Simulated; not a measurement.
**Offsets and T(E) for MgO/LiF**

Aim: the band alignment of MgO/LiF and what a thin layer of the second crystal passes. The lead is MgO rock salt(001) and the layer set into it LiF rock salt(001), on a common net of side 2.878 Å (-4.2 % and +0.0 % against typed lattice constants near PBE's). Layer spacings come from each crystal relaxed along the normal on that net, and the joins take the mean spacing. The first steps treat the bulk crystals alone. LDA has lattice constants of its own, so the true strain differs.

Method: LDA DFT, plane waves, PAW files, in the first sound run; inputs show where later runs differ.

The structure was built from a prototype and need not be the compound's stable phase.

## 1. Starting point

It takes space group Fm-3m (No. 225, cubic). The conventional cell has a = 4.070 Å, b = 4.070 Å, c = 4.070 Å, α = 90.00°, β = 90.00°, γ = 90.00°. Nearest to F lie 6 Li at 2.03 to 2.04 Å. Nearest to Li lie 6 F at 2.03 to 2.04 Å. Farther neighbours and most contacts between anions are not listed.

## 2. Relaxing along the normal, strain 0, crystal LiF rock salt(001)

The crystal is held to the common net and relaxed along the normal.

File input.yaml:

```yaml
crystal:
  lattice:
    - [2.878, 0.0, 0.0]
    - [0.0, 2.878, 0.0]
    - [0.0, 0.0, 4.0699253572]
  atoms:
    - { symbol: F, position: [0.0, 0.0, 0.0] }
    - { symbol: Li, position: [0.5, 0.5, 0.0] }
    - { symbol: F, position: [0.5, 0.5, 0.5] }
    - { symbol: Li, position: [0.0, 0.0, 0.5] }
kpoints:
  mp_grid: { grid: [8, 8, 6] }
scf:
  occupations: { method: fixed }
  max_iter: 120
hamiltonian:
  xc: lda
output: {}
relax:
  f_tol: 0.01
  max_steps: 40
  cell: { fix: [a, b, angles] }
```

On the command line:

```sh
$ dft run input.yaml --threads 4 --pin off --max-ram 10240MiB --backend cpu --events-out ev --progress --plain --runs-dir out
```

Numbers of over 12 decimals in the logs are rounded to 6 here.

The program printed:

```text
Engine: dft, aarch64-unknown-linux-gnu
Pseudopotentials: kind: paw
Pseudopotential: F, paw, valence charge 7, recommended cutoff 420 eV (normal), F.paw
Pseudopotential: Li, paw, valence charge 3, recommended cutoff 420 eV (normal), Li.paw
Functional definition: SPW92
  exchange = slater_x
  correlation = pw_c
Crystal: 4 atoms, lattice volume = 33.711 Å³
Basis set: ecut = 420 eV, 673 PW (Γ)
Bands: 14, of which v1, the nominal top of the filled ones, is band 10 counted from 1 (9 counted from 0)
Symmetry: 32 space group operations
Space group: I4/mmm (ITA 139), of the structure as read, at distance tolerance 3.2e-5 Å
k-points: 60 of 384
Non-local potential: F, projectors of the file, l = 0: 2, l = 1: 2, l = 2: 1
Non-local potential: Li, projectors of the file, l = 0: 3, l = 1: 2, l = 2: 1
PAW form: soft (Blöchl's): semilocal exchange-correlation on the pseudo side does not see the compensation charge
PAW frozen core: F, regenerated for the run's functional, and the local potential with it (the file was generated under x = pbe(κ = 0.804, μ = 0.219515), c = pbe(β = 0.066725))
PAW one-centre angular grid: F, 110 points (default); XC on 64 Gauss nodes
PAW one-centre angular grid: Li, 110 points (default); XC on 64 Gauss nodes
Initial density: superposition of atomic densities (neutral atoms: chi_scale 0, normalization atom), corrected by the library's trained network
Initial wavefunctions: pseudopotential atomic-orbital guess
Functional: x = slater, c = lda
SCF iter   1: F=—  HF=-1997.326132 eV  |F-HF|=—  |Δ(HF+E_count)|=         —  Δρ=2.12e-2  dr2=1.05e-1  ethr=1.77e-3  ⟨swp⟩=3.9  Hψ=3385  notcnv=0  defer=95
preconditioner: auto → none  [insulator: Δε(μ)=8.340 eV  Ē_g=19.173 eV  n_scr=6 (ndim 8)  ℏωp=25.6 eV  f_vac=0.000  ε∞_Penn≈2.8]
SCF iter   2: F=—  HF=-1997.292842 eV  |F-HF|=—  |Δ(HF+E_count)|=   3.33e-2  Δρ=1.07e-2  dr2=1.64e-2  ethr=5.23e-4  ⟨swp⟩=2.4  Hψ=1876  notcnv=0  defer=114
SCF iter   3: F=—  HF=-1997.286138 eV  |F-HF|=—  |Δ(HF+E_count)|=   6.70e-3  Δρ=2.00e-3  dr2=6.58e-4  ethr=8.20e-5  ⟨swp⟩=2.1  Hψ=1350  notcnv=0  defer=109
SCF iter   4: F=—  HF=-1997.285349 eV  |F-HF|=—  |Δ(HF+E_count)|=   7.89e-4  Δρ=2.77e-4  dr2=1.41e-5  ethr=3.29e-6  ⟨swp⟩=2.0  Hψ=1466  notcnv=0  defer=102
SCF iter   5: F=—  HF=-1997.285337 eV  |F-HF|=—  |Δ(HF+E_count)|=   1.16e-5  Δρ=1.11e-5  dr2=1.46e-8  ethr=7.05e-8  ⟨swp⟩=2.1  Hψ=997  notcnv=0
SCF iter   6: F=-1997.285337 eV  HF=-1997.285337 eV  |F-HF|=4.91e-11  |Δ(HF+E_count)|=   1.59e-8  Δρ=1.03e-6  dr2=9.58e-11  ethr=7.30e-11  ⟨swp⟩=1.3  Hψ=2523  notcnv=0
SCF 1 converged in 6 iterations: F = -1997.285337 eV  dr2 = 9.58e-11
  greatest PAW one-centre occupation: 1.000 electrons in one spin orbital (limit 2), on the Li atom at site 3 (counted from 0), in its partial waves of l = 0
relax step   1: F+E_penalty+E_count = -1997.28533742 eV  Δ(F+E_penalty+E_count) = +0.000e0 eV  max|allowed force component| = 4.072e-29 eV/Å  Δτ_max = 0.0000 Å  P = -8.142 GPa  Ω = 33.711 Å³  fix = [a, b, alpha, beta, gamma]  reactions: a -8.142, b -8.142 GPa  (6 SCF iters, dr2 threshold 1.00e-7 eV, accepted)
Crystal: 4 atoms, lattice volume = 33.266 Å³
Basis set: ecut = 420 eV, 657 PW (Γ)
Initial density: handed on by an earlier stage of this run
Initial wavefunctions: those handed on with the density
iter 1 solved again at ethr=1.04e-6 eV; its pass at ethr=3.10e-3 eV (dr2=2.09e-4 eV) is discarded
SCF iter   1: F=—  HF=-1997.308802 eV  |F-HF|=—  |Δ(HF+E_count)|=         —  Δρ=1.15e-3  dr2=2.25e-4  ethr=1.04e-6  ⟨swp⟩=2.0  Hψ=4808  notcnv=0  defer=58
automatic band count: iteration 1 solves 13 bands in place of 14: the levels show a gap, and the empty bands left out lie too high to hold charge; the band table lists the bands solved (type scf.n_extra_bands for more)
preconditioner: auto → none  [insulator: Δε(μ)=8.670 eV  Ē_g=18.672 eV  n_scr=6 (ndim 8)  ℏωp=25.8 eV  f_vac=0.000  ε∞_Penn≈2.9]
SCF iter   2: F=—  HF=-1997.308771 eV  |F-HF|=—  |Δ(HF+E_count)|=   3.16e-5  Δρ=4.87e-4  dr2=4.92e-5  ethr=1.04e-6  ⟨swp⟩=2.0  Hψ=1254  notcnv=0  defer=58
SCF iter   3: F=—  HF=-1997.308773 eV  |F-HF|=—  |Δ(HF+E_count)|=   2.48e-6  Δρ=3.44e-4  dr2=2.15e-5  ethr=2.46e-7  ⟨swp⟩=2.2  Hψ=1154  notcnv=0  defer=58
SCF iter   4: F=-1997.308767 eV  HF=-1997.308767 eV  |F-HF|=1.31e-8  |Δ(HF+E_count)|=   6.13e-6  Δρ=2.77e-5  dr2=7.09e-8  ethr=2.00e-9  ⟨swp⟩=2.9  Hψ=2892  notcnv=0
SCF 2 converged in 4 iterations: F = -1997.308767 eV  dr2 = 7.09e-8
relax step   2: F+E_penalty+E_count = -1997.30876702 eV  Δ(F+E_penalty+E_count) = -2.343e-2 eV  max|allowed force component| = 3.260e-30 eV/Å  Δτ_max = 0.0000 Å  P = -7.295 GPa  Ω = 33.266 Å³  energy of the carried Pulay correction = +2.735e-3 eV  fix = [a, b, alpha, beta, gamma]  reactions: a -7.580, b -7.580 GPa  (4 SCF iters, dr2 threshold 4.00e-7 eV, accepted)
Crystal: 4 atoms, lattice volume = 31.622 Å³
Basis set: ecut = 420 eV, 625 PW (Γ)
iter 1 solved again at ethr=1.99e-5 eV; its pass at ethr=3.10e-3 eV (dr2=3.98e-3 eV) is discarded
SCF iter   1: F=—  HF=-1997.354747 eV  |F-HF|=—  |Δ(HF+E_count)|=         —  Δρ=4.97e-3  dr2=4.04e-3  ethr=1.99e-5  ⟨swp⟩=2.0  Hψ=5057  notcnv=0  defer=52
automatic band count: iteration 1 solves 13 bands in place of 14: the levels show a gap, and the empty bands left out lie too high to hold charge; the band table lists the bands solved (type scf.n_extra_bands for more)
preconditioner: auto → none  [insulator: Δε(μ)=9.065 eV  Ē_g=19.158 eV  n_scr=6 (ndim 8)  ℏωp=26.4 eV  f_vac=0.000  ε∞_Penn≈2.9]
SCF iter   2: F=—  HF=-1997.353945 eV  |F-HF|=—  |Δ(HF+E_count)|=   8.02e-4  Δρ=2.02e-3  dr2=8.21e-4  ethr=1.99e-5  ⟨swp⟩=2.2  Hψ=1242  notcnv=0  defer=54
SCF iter   3: F=—  HF=-1997.353870 eV  |F-HF|=—  |Δ(HF+E_count)|=   7.43e-5  Δρ=1.23e-3  dr2=2.51e-4  ethr=4.11e-6  ⟨swp⟩=2.1  Hψ=1242  notcnv=0  defer=54
SCF iter   4: F=—  HF=-1997.353815 eV  |F-HF|=—  |Δ(HF+E_count)|=   5.56e-5  Δρ=1.05e-4  dr2=9.37e-7  ethr=1.25e-6  ⟨swp⟩=2.1  Hψ=1219  notcnv=0  defer=53
SCF iter   5: F=-1997.353815 eV  HF=-1997.353815 eV  |F-HF|=7.78e-10  |Δ(HF+E_count)|=   1.61e-7  Δρ=1.16e-5  dr2=1.25e-8  ethr=2.00e-9  ⟨swp⟩=4.0  Hψ=2679  notcnv=0
SCF 3 converged in 5 iterations: F = -1997.353815 eV  dr2 = 1.25e-8
relax step   3: F+E_penalty+E_count = -1997.35381482 eV  Δ(F+E_penalty+E_count) = -4.505e-2 eV  max|allowed force component| = 7.121e-30 eV/Å  Δτ_max = 0.0000 Å  P = -3.304 GPa  Ω = 31.622 Å³  energy of the carried Pulay correction = +1.315e-2 eV  fix = [a, b, alpha, beta, gamma]  reactions: a -5.283, b -5.283 GPa  (5 SCF iters, dr2 threshold 4.00e-7 eV, accepted)
[...]
relax step   4: F+E_penalty+E_count = -1997.35308187 eV  Δ(F+E_penalty+E_count) = +7.329e-4 eV  max|allowed force component| = 3.920e-30 eV/Å  Δτ_max = 0.0000 Å  P = -3.729 GPa  Ω = 31.768 Å³  energy of the carried Pulay correction = +1.221e-2 eV  fix = [a, b, alpha, beta, gamma]  reactions: a -5.504, b -5.504 GPa  (4 SCF iters, dr2 threshold 4.00e-7 eV, accepted)
[...]
relax step   5: F+E_penalty+E_count = -1997.35330453 eV  Δ(F+E_penalty+E_count) = -2.227e-4 eV  max|allowed force component| = 2.265e-30 eV/Å  Δτ_max = 0.0000 Å  P = -3.639 GPa  Ω = 31.736 Å³  energy of the carried Pulay correction = +1.241e-2 eV  fix = [a, b, alpha, beta, gamma]  reactions: a -5.456, b -5.456 GPa  (4 SCF iters, dr2 threshold 8.20e-8 eV, accepted)
[...]
relax step   6: F+E_penalty+E_count = -1997.34625171 eV  Δ(F+E_penalty+E_count) = +7.053e-3 eV  max|allowed force component| = 3.291e-30 eV/Å  Δτ_max = 0.0000 Å  P = -4.096 GPa  Ω = 31.736 Å³  fix = [a, b, alpha, beta, gamma]  reactions: a -5.771, b -5.771 GPa  stress off target by 7.45e-1 GPa on what of the cell is left free  SCF on the basis re-selected at this cell (its energy is not comparable with the rows above)  (5 SCF iters)
[...]
relax step   7: F+E_penalty+E_count = -1997.34735948 eV  Δ(F+E_penalty+E_count) = -1.108e-3 eV  max|allowed force component| = 3.991e-30 eV/Å  Δτ_max = 0.0000 Å  P = -3.708 GPa  Ω = 31.608 Å³  energy of the carried Pulay correction = +8.223e-4 eV  fix = [a, b, alpha, beta, gamma]  reactions: a -5.580, b -5.580 GPa  (4 SCF iters, dr2 threshold 4.00e-7 eV, accepted)
iter 1 solved again at ethr=3.16e-9 eV; its pass at ethr=3.10e-3 eV (dr2=6.32e-7 eV) is discarded
SCF iter   1: F=—  HF=-1997.346513 eV  |F-HF|=—  |Δ(HF+E_count)|=         —  Δρ=7.01e-5  dr2=2.22e-7  ethr=3.16e-9  ⟨swp⟩=2.9  Hψ=5676  notcnv=0  defer=98
preconditioner: auto → none  [insulator: Δε(μ)=9.069 eV  Ē_g=19.984 eV  n_scr=6 (ndim 8)  ℏωp=26.4 eV  f_vac=0.000  ε∞_Penn≈2.7]
SCF iter   2: F=—  HF=-1997.346513 eV  |F-HF|=—  |Δ(HF+E_count)|=   1.01e-8  Δρ=2.96e-5  dr2=6.44e-8  ethr=1.11e-9  ⟨swp⟩=2.0  Hψ=1294  notcnv=0  defer=98
SCF iter   3: F=—  HF=-1997.346513 eV  |F-HF|=—  |Δ(HF+E_count)|=   5.00e-9  Δρ=1.45e-5  dr2=9.43e-9  ethr=3.22e-10  ⟨swp⟩=2.1  Hψ=1116  notcnv=0  defer=98
SCF iter   4: F=-1997.346513 eV  HF=-1997.346513 eV  |F-HF|=2.50e-11  |Δ(HF+E_count)|=   1.65e-9  Δρ=7.87e-7  dr2=3.93e-11  ethr=1.00e-12  ⟨swp⟩=2.9  Hψ=3159  notcnv=0
SCF 8 converged in 4 iterations: F = -1997.346513 eV  dr2 = 3.93e-11
relax step   8: F+E_penalty+E_count = -1997.34651327 eV  Δ(F+E_penalty+E_count) = +8.462e-4 eV  max|allowed force component| = 6.459e-30 eV/Å  Δτ_max = 0.0000 Å  P = -3.739 GPa  Ω = 31.608 Å³  fix = [a, b, alpha, beta, gamma]  reactions: a -5.593, b -5.593 GPa  stress off target by 3.25e-2 GPa on what of the cell is left free  SCF on the basis re-selected at this cell (its energy is not comparable with the rows above)  (4 SCF iters)
basis re-selected at this cell: Δ(F+E_penalty+E_count) = +8.462e-4 eV, ΔP = -0.031 GPa vs the last step (what re-selecting the basis moved, of the pressure what is left beyond the Pulay correction that the steps carried, after the strain that the cell walked since its last selection, with what the two solves' SCF thresholds leave and, on support functions, any second-order correction that the steps lacked; it is no m [...]
SCF converged after 4 iterations
Free energy (F): -1997.346513 eV
Harris-Foulkes:  -1997.346513 eV  (|F-HF|=2.50e-11)
Internal energy: -1997.346513 eV  (E = F + TS)
E sigma→0 (E₀):  -1997.346513 eV
Fermi energy:    0.903401 eV
--- Per-component energies (eV) ---
  E_band       = -232.973028
  E_kinetic    = 458.144320
  E_local      = -1261.426815  (includes V_loc(G=0)·N_el)
  E_nonlocal   = 85.923244
  E_hartree    = 437.291444
  E_xc         = -179.461879
  E_vxc        = -232.560534  (∫ρ·V_xc dr)
  E_paw        = -412.591419  (= ΣΔE_a)
  E_vpaw       = -157.640332  (= ΣTr[D̂ρ^β])
  E_aug_tail   = 0.004218  (compensation charges beyond the density's cutoff)
  E_ewald      = -1125.456130
  E_core_change = 0.226503  (= ΣΔE_core)
  E_smearing   = -0.000000  (= −TS)
  E_closure    = -0.000000  (closes the sum)
  Σ components = -1997.346513   (vs F -1997.346513, Δ=0.00e0)
--- Forces (eV/Å), atoms counted from 1 ---
  atom   1  F     -0.00000000    -0.00000000    -0.00000000
  atom   2  Li    -0.00000000    -0.00000000     0.00000000
  atom   3  F     -0.00000000     0.00000000     0.00000000
  atom   4  Li     0.00000000    -0.00000000     0.00000000
  max |Σ_I F_I| component: 9.17e-30 eV/Å
--- Stress (GPa, compression-positive) ---
       -5.592616       0.000000      -0.000000
        0.000000      -5.592616       0.000000
       -0.000000       0.000000      -0.032480
  P = ⅓ Tr σ = -3.7392 GPa (-37.392 kbar)
--- Relaxed structure (6 steps of the walk, 6 accepted, 2 SCFs on fresh bases) ---
  F+E_penalty+E_count = -1997.34651327 eV   max|allowed force component| = 6.459e-30 eV/Å   (the final SCF, on the basis selected at the relaxed cell)
  cell:  # Å, volume = 31.6084 Å³
    - [2.878, 0, 0]
    - [0, 2.878, 0]
    - [0, 0, 3.816108]
  atoms:
    - { symbol: F, position: [0, 0, 0] }
    - { symbol: Li, position: [0.5, 0.5, 0] }
    - { symbol: F, position: [0.5, 0.5, 0.5] }
    - { symbol: Li, position: [0, 0, 0.5] }
```

Run time: 2.8 s. Hardware: 4 threads of Arm Neoverse V1, shared host; peak memory 0.3 GiB; 9.2 s of CPU time.

The steps of the relaxation:

| step | energy less that of the first step (eV) | largest force component (eV/Å) | pressure (GPa) | volume (Å³) |
| --- | --- | --- | --- | --- |
| 1 | 0.0000 | 0.0000 | -8.14 | 33.71 |
| 2 | -0.0234 | 0.0000 | -7.30 | 33.27 |
| 3 | -0.0685 | 0.0000 | -3.30 | 31.62 |
| 4 | -0.0677 | 0.0000 | -3.73 | 31.77 |
| 5 | -0.0680 | 0.0000 | -3.64 | 31.74 |
| 6* | -0.0609 | 0.0000 | -4.10 | 31.74 |
| 7 | -0.0620 | 0.0000 | -3.71 | 31.61 |
| 8* | -0.0612 | 0.0000 | -3.74 | 31.61 |

Relaxation steps marked * repeat the geometry before them on a plane-wave basis chosen anew for their cell, so energy and pressure can jump there.

Forces are held to the 32 operations that the run works with; a distortion that breaks them can't arise in this run.

| cell as run | before | after | change |
| --- | --- | --- | --- |
| a (Å) | 2.878 | 2.878 | +0.0 % |
| b (Å) | 2.878 | 2.878 | +0.0 % |
| c (Å) | 4.070 | 3.816 | -6.2 % |
| volume (Å³/atom) | 8.43 | 7.90 | -6.2 % |

Final coordinates:

```cif
data_structure
_symmetry_space_group_name_H-M 'P 1'
_symmetry_Int_Tables_number 1
_cell_length_a 2.8780
_cell_length_b 2.8780
_cell_length_c 3.8161
_cell_angle_alpha 90.000
_cell_angle_beta 90.000
_cell_angle_gamma 90.000
_cell_volume 31.61
loop_
_atom_site_label
_atom_site_type_symbol
_atom_site_fract_x
_atom_site_fract_y
_atom_site_fract_z
_atom_site_occupancy
F1 F 0.00000 0.00000 0.00000 1
Li2 Li 0.50000 0.50000 0.00000 1
F3 F 0.50000 0.50000 0.50000 1
Li4 Li 0.00000 0.00000 0.50000 1
```

This step gave:

```yaml
free_energy: -1997.3465 eV
fermi_energy: 0.9034 eV
pressure: -3.739 GPa
```

## 3. Band edges, strain 0, crystal LiF rock salt(001)

The band edges of this cell are searched, off the mesh as well.

input.yaml: that of step 2 with these lines changed.

```diff
@@ -4,3 +4,3 @@
     - [0.0, 2.878, 0.0]
-    - [0.0, 0.0, 4.0699253572]
+    - [0.0, 0.0, 3.8161078098]
   atoms:
@@ -12,2 +12,3 @@
   mp_grid: { grid: [8, 8, 6] }
+  band_path: { path: [VBM, CBM], npoints: 24 }
 scf:
@@ -17,6 +18,7 @@
   xc: lda
-output: {}
-relax:
-  f_tol: 0.01
-  max_steps: 40
-  cell: { fix: [a, b, angles] }
+output:
+  eigenvalues: true
+checkpoint:
+  write: LiF.run
+  compress: false
+  write_wavefunctions: false
```

The program printed:

```text
[...]
Crystal: 4 atoms, lattice volume = 31.608 Å³
Basis set: ecut = 420 eV, 625 PW (Γ)
Bands: 14, of which v1, the nominal top of the filled ones, is band 10 counted from 1 (9 counted from 0)
Symmetry: 32 space group operations
[...]
k-points: 60 of 384
[...]
SCF iter   1: F=—  HF=-1997.388518 eV  |F-HF|=—  |Δ(HF+E_count)|=         —  Δρ=2.22e-2  dr2=1.06e-1  ethr=1.77e-3  ⟨swp⟩=3.9  Hψ=3400  notcnv=0  defer=97
[...]
SCF iter   6: F=-1997.346513 eV  HF=-1997.346513 eV  |F-HF|=4.41e-11  |Δ(HF+E_count)|=   2.42e-8  Δρ=1.05e-6  dr2=8.82e-11  ethr=1.46e-10  ⟨swp⟩=2.4  Hψ=3401  notcnv=0
SCF 1 converged in 6 iterations: F = -1997.346513 eV  dr2 = 8.82e-11
[...]
NSCF: frozen V_eff on 40 k-points
[...]
SCF converged after 6 iterations
Free energy (F): -1997.346513 eV
[...]
Internal energy: -1997.346513 eV  (E = F + TS)
E sigma→0 (E₀):  -1997.346513 eV
Fermi energy:    0.903398 eV
[...]
--- Band table (eV; the first three rows and the last of 60) ---
  k-point 0: bands = [... 6 lower, -0.3704, 0.7133, 0.9034, 0.9034, 9.9730, 16.4247, 16.4882, 18.5342]
  k-point 1: bands = [... 6 lower, -0.2876, 0.5619, 0.8154, 0.8154, 10.2769, 15.6113, 16.7721, 19.0428]
  k-point 2: bands = [... 6 lower, -0.0600, 0.1042, 0.5774, 0.5774, 11.1541, 14.0803, 17.6227, 19.8972]
  k-point 59: bands = [... 6 lower, -1.2912, -1.2912, -0.0592, -0.0592, 15.4548, 15.4548, 15.4548, 15.4548]
```

It took 0.97 s on 4 threads; peak memory 0.28 GiB.

In the SCF lines HF is the Harris–Foulkes energy and dr2 the Hartree energy of the density residual, in eV; the loop may stop once dr2 is under the threshold and the program's other checks hold. Hψ counts applications of the Hamiltonian.

This step gave:

```
gap on the k-mesh   : 9.070 eV
gap on path         : 9.070 eV, by band count; negative where bands overlap
edge places on path : 0, 0 1/A along the path
```

Levels at VBM (eV): -3.26, -1.27, -1.27, -0.19, 0.00, 0.00.

The searched edges give 9.07 eV, as on the mesh.

(Continued in part 2 of 5.)

[Logs are printed without paths, hosts, clocks, repeated set-up lines and the standing remarks that a program may print on its own settings, such as how far it seeks lower states.]

[Hosts, paths, dates, database ids (printed as entryN), source tags and the programs' standing remarks are cut or masked in the printed files.]
